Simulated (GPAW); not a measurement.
Records of electronic-structure calculations. Some values are withheld and marked by numbers in brackets.

```
! title: Core-hole calculation of the Te K edge in zinc-blende (ZnTe)₁₋ₓ(CdTe)ₓ at x = 0.125
! method: X-ray absorption from dipole matrix elements to empty bands, plane-wave PAW PBE (and 2 further levels or steps)
! program: GPAW 26.7.0
! settings of one run: absorber element Te, edge K, core hole XCH, cutoff 400 eV, 3×3×3 k-mesh, smearing width 0.04 eV, charge keyword -1 e, hole distance 8.699 Å, k mesh spectrum 3×3×3, empty bands 237, broadening Gaussian full width 9.89 eV, core width tabulated 9.89 eV
! cost: 6 runs, 25 min in all on 4 MPI ranks of Arm Neoverse V2, shared host (the runs of this entry)
! absorber and edge: Te K, atom 2 of the ground-state input (counted from 1)
! surroundings: [1]
! highest intensity below 22 eV: 7.0 eV above the zero, height 1.13
CELL_PARAMETERS angstrom
0.00000 6.15113 6.15113
6.15113 0.00000 6.15113
6.15113 6.15113 0.00000
ATOMIC_POSITIONS crystal
Zn 0.99948 0.00095 0.00019
Te 0.12523 0.12470 0.12527
Zn 0.00211 0.00148 0.50037
Te 0.12664 0.12590 0.62579
Zn 0.00048 0.49860 0.99907
Te 0.10918 0.63032 0.12912
Zn 0.99867 0.50028 0.50010
Te 0.12303 0.62609 0.62458
Zn 0.49931 0.00178 0.99943
Te 0.62901 0.11074 0.13141
Zn 0.50153 0.00075 0.50245
Te 0.62637 0.12677 0.62530
Cd 0.49901 0.50069 0.99966
Te 0.62964 0.63089 0.12873
Zn 0.49693 0.50110 0.49910
Te 0.62808 0.63053 0.60983
```

Fill in the bracketed values.

[1] surroundings (zinc-blende (ZnTe)1-x(CdTe)x, x = 0.125): 3 Zn at 2.66 Å and 1 Zn at 2.66 Å (tetrahedral). The Te K edge of atom 2, with 3 Zn at 2.66 Å and 1 Zn at 2.66 Å (tetrahedral), has its highest intensity of the first 22 eV at 7.0 eV above the zero, 1.1 times the mean level of the first 20 eV (Gaussian full width 9.89 eV).

[Logs are printed without paths, hosts, clocks, repeated set-up lines and the standing remarks that a program may print on its own settings, such as how far it seeks lower states.]

[Hosts, paths, dates, database ids (printed as entryN), source tags and the programs' standing remarks are cut or masked in the printed files.]

[Lists of maxima count a maximum above −3 eV only where it reaches 4 % of the highest in the window and stands out from its surroundings by 2 % of it (1.5 % where it reaches 55 %); shoulders and weaker maxima are passed over, and of the rest the first, up to two pre-edge ones and the few strongest are named.]
